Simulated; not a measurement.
# Simulated STM of Au(110)-(2x1)-C, longbridge site, part 3 of 3

Aim: Tersoff-Hamann images and vacuum spectra of Au(110)-(2x1)-C, longbridge site.

Plane-wave DFT, PBE-D3(BJ), built-in PAW (the session's first sound run).

So far, work function, upper face (eV): step 2 (relaxation) 5.31; step 3 (band densities for the images) 5.35.

### Step 4. The same run with other settings

Level of this step: plane-wave DFT, PBE-D3(BJ), built-in PAW; Tersoff-Hamann images.

A run with a changed input: it repeats the earlier run that gave the images with kpoints.mp_grid.grid from [14, 10, 1] to [4, 3, 1]; its output block differs too.

File input.yaml:

```yaml
crystal:
  lattice:
    - [4.08, 0.0, 0.0]
    - [0.0, 5.7699913345, 0.0]
    - [0.0, 0.0, 23.4859354664]
  atoms:
    - { symbol: Au, position: [0.0, 0.0, 0.3619187327] }
    - { symbol: Au, position: [0.0, 0.5, 0.3619187327] }
    - { symbol: Au, position: [0.5, 0.25, 0.4233383783] }
    - { symbol: Au, position: [0.5, 0.75, 0.4233383783] }
    - { symbol: Au, position: [0.0, 0.0, 0.4887198108] }
    - { symbol: Au, position: [0.0, 0.5, 0.4857541305] }
    - { symbol: Au, position: [0.5, 0.2506524599, 0.5528995595] }
    - { symbol: Au, position: [0.5, 0.7493475401, 0.5528995595] }
    - { symbol: Au, position: [0.0, 0.0, 0.6287776579] }
    - { symbol: Au, position: [0.0, 0.5, 0.6098604982] }
    - { symbol: C, position: [0.5, 0.0, 0.6233919137] }
kpoints:
  mp_grid: { grid: [4, 3, 1] }
hamiltonian:
  xc: pbe
  dispersion: d3bj
scf:
  occupations: { method: fermi_dirac, width: 0.05 }
  convergence: { dr2_threshold: 1.0e-09 }
  n_extra_bands: 23
efield:
  axis: 3
  dipole_correction: true
  ramp_position: 0.97
  ramp_width: 0.06
output:
  band_densities: [{ e_range: [-0.4, 0] }, { e_range: [0, 0.4] }]
  write_potential: true
  write_density: true
  volumetric_format: npy
```

Launch:

```
$ dft run input.yaml --threads 4 --pin off --max-ram 6144MiB --backend cpu --events-out ev --progress --plain --runs-dir out
```

Numbers of over 12 decimals in the logs are rounded to 6 here.

Log:

```text
[...]
Crystal: 11 atoms, lattice volume = 552.896 Å³
Basis set: ecut = 420 eV, 10841 PW (Γ)
Bands: 120, of which v1, the nominal top of the filled ones, is band 97 counted from 1 (96 counted from 0)
Symmetry: 4 space group operations
[...]
k-points: 6 of 12
[...]
SCF iter   1: F=—  HF=-131743.017407 eV  |F-HF|=—  |Δ(HF+E_count)|=         —  Δρ=3.86e-3  dr2=5.92e-1  ethr=1.77e-3  p=-0.034 e·Å  D=-1.10e-2 V/Å  ΔV_dip=0.26 eV  dr2_dipole=5.58e-2  V_vac-E_F(+/−)=5.02/4.77 eV  ⟨swp⟩=7.5  Hψ=2948  notcnv=0  defer=45
[...]
SCF iter  13: F=-131742.989701 eV  HF=-131742.989701 eV  |F-HF|=2.62e-10  |Δ(HF+E_count)|=  9.60e-10  Δρ=1.51e-7  dr2=4.46e-10  ethr=1.00e-12  p=-0.042 e·Å  D=-1.39e-2 V/Å  ΔV_dip=0.33 eV  dr2_dipole=1.03e-10  V_vac-E_F(+/−)=5.46/5.14 eV  ⟨swp⟩=18.3  Hψ=2876  notcnv=0
SCF 1 converged in 13 iterations: F = -131742.989701 eV  dr2 = 4.46e-10
[...]
SCF converged after 13 iterations
Free energy (F): -131742.989701 eV
[...]
Internal energy: -131742.935059 eV  (E = F + TS)
E sigma→0 (E₀):  -131742.962380 eV
Entropy (-TS):   -0.054642 eV (-4.967 meV/atom)
Fermi energy:    2.842091 eV
Dipole field:    D = -0.013864 V/Å  (p = -0.042361 e·Å, saw-weighted, corrected)
Work function:   Φ+ = 5.4633 eV   Φ− = 5.1377 eV
[...]
--- Band table (eV; the first three rows and the last of 6) ---
  k-point 0: bands = [... 93 lower, 1.9327, 1.9441, 1.9811, 2.4858, 2.9556, 3.3224, 4.1163, 4.1715, ... 19 higher]
  k-point 1: bands = [... 93 lower, 1.1957, 1.2211, 1.9248, 2.1166, 2.6578, 3.9607, 4.4930, 5.5074, ... 19 higher]
  k-point 2: bands = [... 93 lower, 1.3873, 2.5544, 2.5630, 2.7906, 3.1066, 3.5347, 4.1299, 4.7134, ... 19 higher]
  k-point 5: bands = [... 93 lower, 1.5008, 1.9334, 2.0814, 2.6919, 2.8472, 3.4276, 3.5875, 4.4560, ... 19 higher]
--- Band densities, each state counted as filled ---
  window                                       electrons  max residual (eV)  cut levels
  e_range: [-0.4, 0]                            2.666667             2.2e-6           0
  e_range: [0, 0.4]                             1.000000             8.4e-6           0
```

The job ended after 18 s (4 threads of Arm Neoverse V1, shared host; peak memory 1.6 GiB).

```
                                      quantity  this run  earlier run  difference
                work function, upper face (eV)     5.463        5.348        0.12
                work function, lower face (eV)     5.138        5.059       0.079
                 dipole along the normal (e·Å)  -0.04236     -0.03753     -0.0048
                decay constant at -0.4 V (Å⁻¹)     1.293        1.272       0.021
corrugation at -0.4 V, setpoint from 3.5 Å (Å)    0.9302       0.7831        0.15
                decay constant at +0.4 V (Å⁻¹)     1.275        1.281     -0.0060
corrugation at +0.4 V, setpoint from 3.5 Å (Å)    0.8023       0.8314      -0.029
```

What moves beyond 0.01 in its unit (for the dipole 0.5 % and 5e-5 e·Å, for corrugations under 0.1 Å a tenth of their size): dipole along the normal (-0.00483 e·Å), corrugation at -0.4 V, setpoint from 3.5 Å (+0.147 Å), work function, upper face (+0.116 eV), work function, lower face (+0.0786 eV) and corrugation at +0.4 V, setpoint from 3.5 Å (-0.0291 Å), among others.

The change shows in the results, which are not taken further.

### Step 5. Varying the input

An input spoilt on purpose, to show how the run answers: it repeats the earlier run that gave the images with efield.amplitude to 1.5, and scf.max_iter set to 50; its output block differs too.

Edit input.yaml of step 4 so:

```diff
@@ -18,3 +18,3 @@
 kpoints:
-  mp_grid: { grid: [4, 3, 1] }
+  mp_grid: { grid: [14, 10, 1] }
 hamiltonian:
@@ -26,2 +26,3 @@
   n_extra_bands: 23
+  max_iter: 50
 efield:
@@ -31,2 +32,3 @@
   ramp_width: 0.06
+  amplitude: 1.5
 output:
```

Log:

```text
[...]
Crystal: 11 atoms, lattice volume = 552.896 Å³
Basis set: ecut = 420 eV, 10841 PW (Γ)
Bands: 120, of which v1, the nominal top of the filled ones, is band 97 counted from 1 (96 counted from 0)
Symmetry: 4 space group operations
[...]
k-points: 48 of 140
[...]
SCF iter   1: F=—  HF=-131749.198728 eV  |F-HF|=—  |Δ(HF+E_count)|=         —  Δρ=5.01e-2  dr2=3.69e1  ethr=3.10e-3  p=2.282 e·Å  D=7.47e-1 V/Å  ΔV_dip=-17.54 eV  dr2_dipole=1.00e1  V_vac-E_F(+/−)=14.00/3.86 eV  ⟨swp⟩=9.0  Hψ=28259  notcnv=0  defer=400
[...]
SCF iter  12: F=-131744.327236 eV  HF=-131744.327236 eV  |F-HF|=2.33e-9  |Δ(HF+E_count)|=   1.62e-8  Δρ=3.17e-7  dr2=4.75e-10  ethr=1.00e-12  p=1.681 e·Å  D=5.50e-1 V/Å  ΔV_dip=-12.92 eV  dr2_dipole=7.54e-12  V_vac-E_F(+/−)=14.95/0.67 eV  ⟨swp⟩=20.5  Hψ=31013  notcnv=0
WARN: efield: at this solve's end the planar-averaged density reaches 8.97e-5 e/Å³ inside the ramp window [0.9274, 0.1721] (bound 1e-5 e/Å³), and -1.19e-5 e/Å³ on another of its planes; the window's nearer edge stands 4.46 Å from this solve's nearest atom along the axis. Its free energy, forces, stress, dipole, levels and responses can be off, and this figure does not tell by how much. A short vacuum, a low `basis.ecutwfc` or `basis.ecutrho_ratio` and negative occupations (`scf.occupations.method`) can put density there. See the manual's quickstart, § The vacuum guard
SCF 1 converged in 12 iterations: F = -131744.327236 eV  dr2 = 4.75e-10
[...]
SCF converged after 12 iterations
Free energy (F): -131744.327236 eV
[...]
Internal energy: -131744.295032 eV  (E = F + TS)
E sigma→0 (E₀):  -131744.311134 eV
Entropy (-TS):   -0.032204 eV (-2.928 meV/atom)
Fermi energy:    2.568406 eV
Dipole field:    D = 0.550121 V/Å  (p = 1.680893 e·Å, saw-weighted, corrected)
Work function:   not extracted (applied field tilts the vacuum); planar V_es + V_field profile in the machine report
[...]
Vacuum region:   at the solve's end the planar-averaged density reaches 8.97e-5 e/Å³ inside the ramp window [0.9274, 0.1721] (bound 1e-5 e/Å³), and -1.19e-5 e/Å³ on another of its planes
[...]
--- Band table (eV; the first three rows and the last of 48) ---
  k-point 0: bands = [... 93 lower, 1.5714, 1.5779, 1.6426, 2.1204, 2.6820, 3.0409, 3.5296, 3.8149, ... 19 higher]
  k-point 1: bands = [... 93 lower, 1.2480, 1.6102, 1.6548, 2.0004, 2.3742, 3.2560, 3.5838, 4.1002, ... 19 higher]
  k-point 2: bands = [... 93 lower, 0.8904, 1.2409, 1.6761, 1.7381, 2.3182, 3.3174, 3.7441, 4.6616, ... 19 higher]
  k-point 47: bands = [... 93 lower, 1.3390, 1.5483, 1.7271, 2.1917, 2.2296, 3.1665, 3.3847, 3.8071, ... 19 higher]
--- Band densities, each state counted as filled ---
  window                                       electrons  max residual (eV)  cut levels
  e_range: [-0.4, 0]                            1.542857             3.2e-6           0
  e_range: [0, 0.4]                             1.628571             5.9e-5           0
```

The job ended after 2.9 min (4 threads; peak memory 3.6 GiB).

```
                                      quantity  this run  earlier run  difference
                 dipole along the normal (e·Å)     1.681     -0.03753         1.7
                decay constant at -0.4 V (Å⁻¹)     1.725        1.272        0.45
corrugation at -0.4 V, setpoint from 3.5 Å (Å)    0.6986       0.7831      -0.084
                decay constant at +0.4 V (Å⁻¹)     1.734        1.281        0.45
corrugation at +0.4 V, setpoint from 3.5 Å (Å)    0.7103       0.8314       -0.12
```

The applied field differs between the two, so the dipoles differ in any case.

Besides the dipole, what moves beyond 0.01 in its unit (for the dipole 0.5 % and 5e-5 e·Å, for corrugations under 0.1 Å a tenth of their size): decay constant at +0.4 V (+0.454 Å⁻¹), decay constant at -0.4 V (+0.453 Å⁻¹), corrugation at +0.4 V, setpoint from 3.5 Å (-0.121 Å) and corrugation at -0.4 V, setpoint from 3.5 Å (-0.0844 Å).

In so strong a field the program warns of density in the ramp of the sawtooth; these numbers are not the system's.

### Step 6. Outcome

```yaml
work_function: 5.35 eV
filled_states_sample_bias_minus_0p05_v_setpoint_the_mean_density_at_3p5_a: corrugation 0.63 Å, highest over Au
filled_states_sample_bias_minus_0p4_v_setpoint_the_mean_density_at_3p5_a: corrugation 0.78 Å, highest over Au
filled_states_sample_bias_minus_1p2_v_setpoint_the_mean_density_at_3p5_a: corrugation 0.81 Å, highest over Au
empty_states_sample_bias_plus_0p05_v_setpoint_the_mean_density_at_3p5_a: corrugation 0.56 Å, highest over Au
empty_states_sample_bias_plus_0p4_v_setpoint_the_mean_density_at_3p5_a: corrugation 0.83 Å, highest over Au
empty_states_sample_bias_plus_1p2_v_setpoint_the_mean_density_at_3p5_a: corrugation 0.58 Å, highest over Au
```

The bright spots lie over Au in the filled states and over Au in the empty states, with corrugations from 0.56 to 0.83 Å. Between 3 and 5 Å the density falls as exp(−2κz) with κ from 1.22 to 1.39 Å⁻¹, so the current drops by a factor of 11 to 16 per ångström. Windows of 0.1 eV or less hold few states of the mesh, so their images are sensitive to sampling. The Tersoff-Hamann model takes an s-wave tip and leaves out forces between tip and sample. The in-plane cell was held at the value typed in, not relaxed. Spin-orbit coupling is left out, which matters for the bands of elements this heavy.

[Logs are printed without paths, hosts, clocks, repeated set-up lines and the standing remarks that a program may print on its own settings, such as how far it seeks lower states.]

[Hosts, paths, dates, database ids (printed as entryN), source tags and the programs' standing remarks are cut or masked in the printed files.]
